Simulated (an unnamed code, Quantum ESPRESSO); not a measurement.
# Mode couplings of Zn (P6_3/mmc) in a second program, part 2 of 5

Each step names its level of theory.

So far. Step 2 (Relaxing tightly for phonons): The largest force is now zero by symmetry and the largest stress component 0.0020 GPa. Step 3 (Second program, ground state): With these potentials, mesh and smearing the cell is at -0.42 GPa. The relaxed cell has a = 2.620, c = 5.204 Å (conventional setting).

### 4. Phonons and couplings with ph.x: Fermi–Dirac smearing of 0.1 eV

Level of this step: DFT PBE, scalar-relativistic, plane waves, GBRV ultrasoft pseudopotentials (Quantum ESPRESSO).

ph.x gives each mode's frequency and linewidth; λ of a mode follows from Gaussian double-delta sums over the k mesh, here at four widths.

File ph.in:

```
phonons and couplings
&inputph
   prefix = 'x'
   outdir = './tmp'
   tr2_ph = 1.0d-15
   fildyn = 'x.dyn'
   fildvscf = 'dvscf'
   ldisp = .true.
   nq1 = 3
   nq2 = 3
   nq3 = 1
   electron_phonon = 'simple'
   el_ph_ngauss = 0
   el_ph_sigma = 0.00734986
   el_ph_nsigma = 4
   alpha_mix(1) = 0.5
   amass(1) = 65.38
/
```

The run is started by

```sh
$ OMP_NUM_THREADS=1 mpirun -n 4 ph.x -nk 4 -in ph.in > ph.x.log
```

Log:

```text
[banner, memory and clock lines left out]
Program PHONON v.7.5

     ./tmp/x.save/

     IMPORTANT: XC functional enforced from input :
     Exchange-correlation= PBE
                           (   1   4   3   4   0   0   0)
     Any further DFT definition will be discarded
     Please, verify this is what you really want

     G-vector sticks info

     Reading collected, re-writing distributed wavefunctions in ./tmp/

     Dynamical matrices for ( 3, 3, 1)  uniform grid of q-points
     (   3 q-points):
       N         xq(1)         xq(2)         xq(3)
       1   0.000000000   0.000000000   0.000000000
       2   0.000000000   0.384900179   0.000000000
       3   0.333333333   0.577350269   0.000000000

     Number and degeneracy of irreps per q-point
       N         xq(1)         xq(2)         xq(3)   N irreps
       1   0.000000000   0.000000000   0.000000000       4
        1   2   1   2
       2   0.000000000   0.384900179   0.000000000       6
     No degeneracy
       3   0.333333333   0.577350269   0.000000000       4
        1   1   2   2

     Saving dvscf to file. Distribute only q points, not irreducible representations.

     Calculation of q =    0.0000000   0.0000000   0.0000000

     phonons and couplings

     bravais-lattice index     =            4
     lattice parameter (alat)  =       4.9520  a.u.
     unit-cell volume          =     208.8340 (a.u.)^3
     number of atoms/cell      =            2
     number of atomic types    =            1
     kinetic-energy cut-off    =      52.0000  Ry
     charge density cut-off    =     416.0000  Ry
     convergence threshold     =      1.0E-15
     beta                      =       0.5000
     number of iterations used =            4
     Exchange-correlation= PBE
                           (   1   4   3   4   0   0   0)

     celldm(1)=    4.95197  celldm(2)=    0.00000  celldm(3)=    1.98580
     celldm(4)=    0.00000  celldm(5)=    0.00000  celldm(6)=    0.00000

     crystal axes: (cart. coord. in units of alat)
               a(1) = (  1.0000  0.0000  0.0000 )
               a(2) = ( -0.5000  0.8660  0.0000 )
               a(3) = (  0.0000  0.0000  1.9858 )

     reciprocal axes: (cart. coord. in units 2 pi/alat)
               b(1) = (  1.0000  0.5774 -0.0000 )
               b(2) = (  0.0000  1.1547  0.0000 )
               b(3) = (  0.0000 -0.0000  0.5036 )

     Atoms inside the unit cell:

     Cartesian axes

     site n.  atom      mass           positions (alat units)
        1  Zn     65.3800   tau(    1) = (   -0.00000    0.57735    0.49645  )
        2  Zn     65.3800   tau(    2) = (    0.50000    0.28868    1.48935  )

     Computing dynamical matrix for
                    q = (   0.0000000   0.0000000   0.0000000 )

     25 Sym.Ops. (with q -> -q+G )

     G cutoff =  258.3987  (  29889 G-vectors)     FFT grid: ( 36, 36, 64)
     G cutoff =  129.1994  (  10593 G-vectors)  smooth grid: ( 24, 24, 48)

     number of k points=    76  Fermi-Dirac smearing, width (Ry)=  0.0073

     PseudoPot. # 1 for Zn read from file:
     ./pseudo/Zn.upf
     Pseudo is Ultrasoft, Zval = 20.0
     Using radial grid of  943 points,  6 beta functions with:
                l(1) =   0
                l(2) =   0
                l(3) =   1
                l(4) =   1
                l(5) =   2
                l(6) =   2
     Q(r) pseudized with  8 coefficients,  rinner =    1.100   1.100   1.100
                                                       1.100   1.100

     Mode symmetry, D_6h(6/mmm) point group:

     Atomic displacements:
     There are    4 irreducible representations

     Representation     1      1 modes -  To be done

     Representation     2      2 modes -  To be done

     Representation     3      1 modes -  To be done

     Representation     4      2 modes -  To be done

     Alpha used in Ewald sum =   2.8000

     Representation #   1 mode #   1

     Self-consistent Calculation

     Pert. #  1: Fermi energy shift (Ry) =    -1.1565E-18     0.0000E+00

      thresh= 1.000E-02 alpha_mix =  0.500 |ddv_scf|^2 =  1.422E-03

     Pert. #  1: Fermi energy shift (Ry) =     5.7824E-19     0.0000E+00

      thresh= 3.771E-03 alpha_mix =  0.500 |ddv_scf|^2 =  4.855E-04

     Pert. #  1: Fermi energy shift (Ry) =    -7.2280E-20     0.0000E+00

      thresh= 2.203E-03 alpha_mix =  0.500 |ddv_scf|^2 =  1.894E-06

     Pert. #  1: Fermi energy shift (Ry) =     0.0000E+00     0.0000E+00

      thresh= 1.376E-04 alpha_mix =  0.500 |ddv_scf|^2 =  4.085E-09

     Pert. #  1: Fermi energy shift (Ry) =     0.0000E+00     0.0000E+00

      thresh= 6.392E-06 alpha_mix =  0.500 |ddv_scf|^2 =  7.585E-10

     Pert. #  1: Fermi energy shift (Ry) =     0.0000E+00     0.0000E+00

      thresh= 2.754E-06 alpha_mix =  0.500 |ddv_scf|^2 =  4.912E-12

     Pert. #  1: Fermi energy shift (Ry) =     0.0000E+00     0.0000E+00

      thresh= 2.216E-07 alpha_mix =  0.500 |ddv_scf|^2 =  5.533E-15

     Pert. #  1: Fermi energy shift (Ry) =     0.0000E+00     0.0000E+00

      thresh= 7.439E-09 alpha_mix =  0.500 |ddv_scf|^2 =  6.201E-16

     End of self-consistent calculation

     Convergence has been achieved

     Representation #   2 modes #   2   3

     Self-consistent Calculation

     Pert. #  1: Fermi energy shift (Ry) =     4.3368E-19    -7.6530E-42
     Pert. #  2: Fermi energy shift (Ry) =    -5.7824E-18     2.0567E-41

      thresh= 1.000E-02 alpha_mix =  0.500 |ddv_scf|^2 =  1.428E-05

     Pert. #  1: Fermi energy shift (Ry) =    -4.3368E-19     1.3775E-40
     Pert. #  2: Fermi energy shift (Ry) =    -2.3672E-18    -2.2959E-41

      thresh= 3.778E-04 alpha_mix =  0.500 |ddv_scf|^2 =  1.922E-06

     Pert. #  1: Fermi energy shift (Ry) =    -9.0350E-20    -2.4489E-40
     Pert. #  2: Fermi energy shift (Ry) =     2.7105E-20     6.9642E-40

      thresh= 1.386E-04 alpha_mix =  0.500 |ddv_scf|^2 =  3.240E-09

     Pert. #  1: Fermi energy shift (Ry) =    -1.8070E-20     5.7397E-42
     Pert. #  2: Fermi energy shift (Ry) =     9.0350E-20     2.3915E-43

      thresh= 5.692E-06 alpha_mix =  0.500 |ddv_scf|^2 =  8.762E-11

[...]
thresh= 9.361E-07 alpha_mix =  0.500 |ddv_scf|^2 =  8.167E-12

[...]
thresh= 2.858E-07 alpha_mix =  0.500 |ddv_scf|^2 =  1.351E-14

[...]
thresh= 1.162E-08 alpha_mix =  0.500 |ddv_scf|^2 =  1.326E-16

     End of self-consistent calculation

     Convergence has been achieved

     Representation #   3 mode #   4

     Self-consistent Calculation

[...]
thresh= 1.000E-02 alpha_mix =  0.500 |ddv_scf|^2 =  7.407E-05

[...]
End of self-consistent calculation

[...]
celldm(4)=   0.000000  celldm(5)=   0.000000  celldm(6)=   0.000000

     crystal axes: (cart. coord. in units of alat)
               a(1) = (   1.000000   0.000000   0.000000 )
               a(2) = (  -0.500000   0.866025   0.000000 )
               a(3) = (   0.000000   0.000000   1.985800 )

     reciprocal axes: (cart. coord. in units 2 pi/alat)
               b(1) = (  1.000000  0.577350 -0.000000 )
               b(2) = (  0.000000  1.154701  0.000000 )
               b(3) = (  0.000000 -0.000000  0.503575 )

     PseudoPot. # 1 for Zn read from file:
     ./pseudo/Zn.upf
     Pseudo is Ultrasoft, Zval = 20.0
     Using radial grid of  943 points,  6 beta functions with:
[...]
l(5) =   2
                l(6) =   2
     Q(r) pseudized with  8 coefficients,  rinner =    1.100   1.100   1.100
                                                       1.100   1.100

     atomic species   valence    mass     pseudopotential
     Zn               20.00    65.38000     Zn( 1.00)

     24 Sym. Ops., with inversion, found

   Cartesian axes

     site n.     atom                  positions (alat units)
         1        Zn     tau(   1) = (  -0.0000000   0.5773503   0.4964500  )
         2        Zn     tau(   2) = (   0.5000000   0.2886751   1.4893500  )

     number of k points=   248  Fermi-Dirac smearing, width (Ry)=  0.0073

     Number of k-points >= 100: set verbosity='high' to print them.

     Dense  grid:    29889 G-vectors     FFT dimensions: (  36,  36,  64)

     Smooth grid:    10593 G-vectors     FFT dimensions: (  24,  24,  48)

     The potential is recalculated from file :
     ./tmp/_ph0/x.q_3/x.save/charge-density

     Starting wfcs are   26 atomic +    5 random wfcs

     Band Structure Calculation
     Davidson diagonalization with overlap

     ethr =  2.50E-11,  avg # of iterations = 15.3

     End of band structure calculation

     Number of k-points >= 100: set verbosity='high' to print the bands.

     the Fermi energy is    13.1227 ev

     Writing config to output data dir ./tmp/_ph0/x.q_3/x.save/ :
     XML data file

     phonons and couplings

     bravais-lattice index     =            4
     lattice parameter (alat)  =       4.9520  a.u.
     unit-cell volume          =     208.8340 (a.u.)^3
     number of atoms/cell      =            2
     number of atomic types    =            1
     kinetic-energy cut-off    =      52.0000  Ry
     charge density cut-off    =     416.0000  Ry
     convergence threshold     =      1.0E-15
     beta                      =       0.5000
     number of iterations used =            4
     Exchange-correlation= PBE
                           (   1   4   3   4   0   0   0)

     celldm(1)=    4.95197  celldm(2)=    0.00000  celldm(3)=    1.98580
     celldm(4)=    0.00000  celldm(5)=    0.00000  celldm(6)=    0.00000

     crystal axes: (cart. coord. in units of alat)
               a(1) = (  1.0000  0.0000  0.0000 )
               a(2) = ( -0.5000  0.8660  0.0000 )
               a(3) = (  0.0000  0.0000  1.9858 )

     reciprocal axes: (cart. coord. in units 2 pi/alat)
               b(1) = (  1.0000  0.5774 -0.0000 )
               b(2) = (  0.0000  1.1547  0.0000 )
               b(3) = (  0.0000 -0.0000  0.5036 )

     Atoms inside the unit cell:

     Cartesian axes

     site n.  atom      mass           positions (alat units)
        1  Zn     65.3800   tau(    1) = (   -0.00000    0.57735    0.49645  )
        2  Zn     65.3800   tau(    2) = (    0.50000    0.28868    1.48935  )

     Computing dynamical matrix for
                    q = (   0.3333333   0.5773503   0.0000000 )

     12 Sym.Ops. (no q -> -q+G )

     G cutoff =  258.3987  (  29889 G-vectors)     FFT grid: ( 36, 36, 64)
     G cutoff =  129.1994  (  10593 G-vectors)  smooth grid: ( 24, 24, 48)

     number of k points=   248  Fermi-Dirac smearing, width (Ry)=  0.0073

     PseudoPot. # 1 for Zn read from file:
     ./pseudo/Zn.upf
     Pseudo is Ultrasoft, Zval = 20.0
     Using radial grid of  943 points,  6 beta functions with:
                l(1) =   0
                l(2) =   0
                l(3) =   1
                l(4) =   1
                l(5) =   2
                l(6) =   2
     Q(r) pseudized with  8 coefficients,  rinner =    1.100   1.100   1.100
                                                       1.100   1.100

     Mode symmetry, D_3h (-62m) point group:

     Atomic displacements:
     There are    4 irreducible representations

     Representation     1      1 modes -  To be done

     Representation     2      1 modes -  To be done

     Representation     3      2 modes -  To be done

     Representation     4      2 modes -  To be done

     Alpha used in Ewald sum =   2.8000

     Representation #   1 mode #   1

     Self-consistent Calculation

[...]
End of self-consistent calculation

     Convergence has been achieved

     Representation #   2 mode #   2

     Self-consistent Calculation

[...]
End of self-consistent calculation

     Convergence has been achieved

     Representation #   3 modes #   3   4

     Self-consistent Calculation

[...]
thresh= 8.156E-09 alpha_mix =  0.500 |ddv_scf|^2 =  1.013E-16

     End of self-consistent calculation

     Convergence has been achieved

     Representation #   4 modes #   5   6

     Self-consistent Calculation

      thresh= 1.000E-02 alpha_mix =  0.500 |ddv_scf|^2 =  2.387E-05

      thresh= 4.886E-04 alpha_mix =  0.500 |ddv_scf|^2 =  1.837E-06

      thresh= 1.355E-04 alpha_mix =  0.500 |ddv_scf|^2 =  4.775E-08

      thresh= 2.185E-05 alpha_mix =  0.500 |ddv_scf|^2 =  2.012E-10

      thresh= 1.418E-06 alpha_mix =  0.500 |ddv_scf|^2 =  7.128E-12

      thresh= 2.670E-07 alpha_mix =  0.500 |ddv_scf|^2 =  8.919E-14

      thresh= 2.987E-08 alpha_mix =  0.500 |ddv_scf|^2 =  7.541E-16

     End of self-consistent calculation

     Convergence has been achieved

     Number of q in the star =    2
     List of q in the star:
          1   0.333333333   0.577350269   0.000000000
          2  -0.333333333  -0.577350269   0.000000000

     Diagonalizing the dynamical matrix

     q = (    0.333333333   0.577350269   0.000000000 )

 **************************************************************************
     freq (    1) =       1.383240 [THz] =      46.139904 [cm-1]
     freq (    2) =       1.383240 [THz] =      46.139905 [cm-1]
     freq (    3) =       5.304767 [THz] =     176.947979 [cm-1]
     freq (    4) =       5.548167 [THz] =     185.066914 [cm-1]
     freq (    5) =       5.548167 [THz] =     185.066915 [cm-1]
     freq (    6) =       5.688120 [THz] =     189.735254 [cm-1]
 **************************************************************************

     Mode symmetry, D_3h (-62m) point group:

     freq (   1-   2) =         46.1  [cm-1]   --> E''
     freq (   3-   3) =        176.9  [cm-1]   --> A'_2
     freq (   4-   5) =        185.1  [cm-1]   --> E'
     freq (   6-   6) =        189.7  [cm-1]   --> A'_1

     Gaussian Broadening:   0.007 Ry, ngauss=   0
     DOS =  4.312504 states/spin/Ry/Unit Cell at Ef= 13.054221 eV
     double delta at Ef =117.318394
[...]
Gaussian Broadening:   0.015 Ry, ngauss=   0
     DOS =  2.335017 states/spin/Ry/Unit Cell at Ef= 13.107342 eV
     double delta at Ef = 30.412093
[...]
Gaussian Broadening:   0.022 Ry, ngauss=   0
     DOS =  2.081324 states/spin/Ry/Unit Cell at Ef= 13.148656 eV
     double delta at Ef = 18.655349
[...]
lambda(    5)=  0.1502   gamma=    9.19 GHz
     lambda(    6)=  0.1704   gamma=   10.96 GHz

     Gaussian Broadening:   0.029 Ry, ngauss=   0
     DOS =  2.212186 states/spin/Ry/Unit Cell at Ef= 13.170572 eV
     double delta at Ef = 17.844863
     lambda(    1)=  0.2741   gamma=    1.11 GHz
     lambda(    2)=  0.2741   gamma=    1.11 GHz
     lambda(    3)=  0.0040   gamma=    0.24 GHz
     lambda(    4)=  0.1297   gamma=    8.43 GHz
     lambda(    5)=  0.1297   gamma=    8.43 GHz
     lambda(    6)=  0.1383   gamma=    9.45 GHz
```

Numbers from this step:

| Quantity | Value |
| --- | --- |
| highest frequency, solved or plainly interpolated | 194.6 cm⁻¹ |
| omega log against width | 14.82, 12.22, 10.77, 9.844 meV, at widths 0.1 to 0.4 eV |

As ph.x prints them, no sum rule imposed; at the zone centre the sum is no linewidth. Double-delta sums:

| q1 | q2 | q3 | star | mode | omega (meV) | lambda_q, sigma 0.1 eV | lambda_q, sigma 0.2 eV | lambda_q, sigma 0.3 eV | lambda_q, sigma 0.4 eV | half width at sigma 0.2 (meV) |
| --- | --- | --- | --- | --- | --- | --- | --- | --- | --- | --- |
| 0 | 0 | 0 | 1 | 1 | -0.2139 | 0 | 0 | 0 | 0 | 0 |
| 0 | 0 | 0 | 1 | 2 | -0.2139 | 0 | 0 | 0 | 0 | 0 |
| 0 | 0 | 0 | 1 | 3 | 0.722 | 0 | 0 | 0 | 0 | 0 |
| 0 | 0 | 0 | 1 | 4 | 7.392 | 0.0719 | 0.0424 | 0.0331 | 0.0374 | 0.001241 |
| 0 | 0 | 0 | 1 | 5 | 7.392 | 0.0719 | 0.0424 | 0.0331 | 0.0374 | 0.001241 |
| 0 | 0 | 0 | 1 | 6 | 14.57 | 0.0165 | 0.0071 | 0.0142 | 0.0397 | 8.27e-4 |
| 0 | 0.3333 | 0 | 6 | 1 | 4.74 | 0.4462 | 0.2431 | 0.1518 | 0.1431 | 0.002936 |
| 0 | 0.3333 | 0 | 6 | 2 | 9.795 | 3.00e-4 | 7.00e-4 | 0.0214 | 0.1113 | 4.14e-5 |
| 0 | 0.3333 | 0 | 6 | 3 | 13.35 | 0.0016 | 8.00e-4 | 5.00e-4 | 7.00e-4 | 8.27e-5 |
| 0 | 0.3333 | 0 | 6 | 4 | 13.67 | 0.0152 | 0.0063 | 0.0033 | 0.0024 | 6.20e-4 |
| 0 | 0.3333 | 0 | 6 | 5 | 23.42 | 0.2415 | 0.1013 | 0.0556 | 0.0392 | 0.02994 |
| 0 | 0.3333 | 0 | 6 | 6 | 24.12 | 0.3496 | 0.1512 | 0.0862 | 0.0613 | 0.04744 |
| 0.3333 | 0.3333 | 0 | 2 | 1 | 5.721 | 0.0681 | 0.2064 | 0.2538 | 0.2741 | 0.003639 |
| 0.3333 | 0.3333 | 0 | 2 | 2 | 5.721 | 0.0681 | 0.2064 | 0.2538 | 0.2741 | 0.003639 |
| 0.3333 | 0.3333 | 0 | 2 | 3 | 21.94 | 0 | 0 | 0.001 | 0.004 | 0 |
| 0.3333 | 0.3333 | 0 | 2 | 4 | 22.95 | 0.5847 | 0.2474 | 0.1502 | 0.1297 | 0.07022 |
| 0.3333 | 0.3333 | 0 | 2 | 5 | 22.95 | 0.5847 | 0.2474 | 0.1502 | 0.1297 | 0.07022 |
| 0.3333 | 0.3333 | 0 | 2 | 6 | 23.52 | 0.6617 | 0.2812 | 0.1704 | 0.1383 | 0.08391 |

Mean over the q mesh without its centre; few wavevectors enter, so none of the widths can be taken as converged. Table of coupling constant λ, lambda by Gaussian width:

```
Gaussian width (eV)  coupling constant λ, lambda
              0.100                         1.28
              0.200                        0.675
              0.300                        0.484
              0.400                        0.506
```

λ runs from 1.28 at 0.1 eV to 0.506 at 0.4 eV.

(Part 2 of 5 ends here.)

[Logs are printed without paths, hosts, clocks, repeated set-up lines and the standing remarks that a program may print on its own settings, such as how far it seeks lower states.]

[Hosts, paths, dates, database ids (printed as entryN), source tags and the programs' standing remarks are cut or masked in the printed files.]
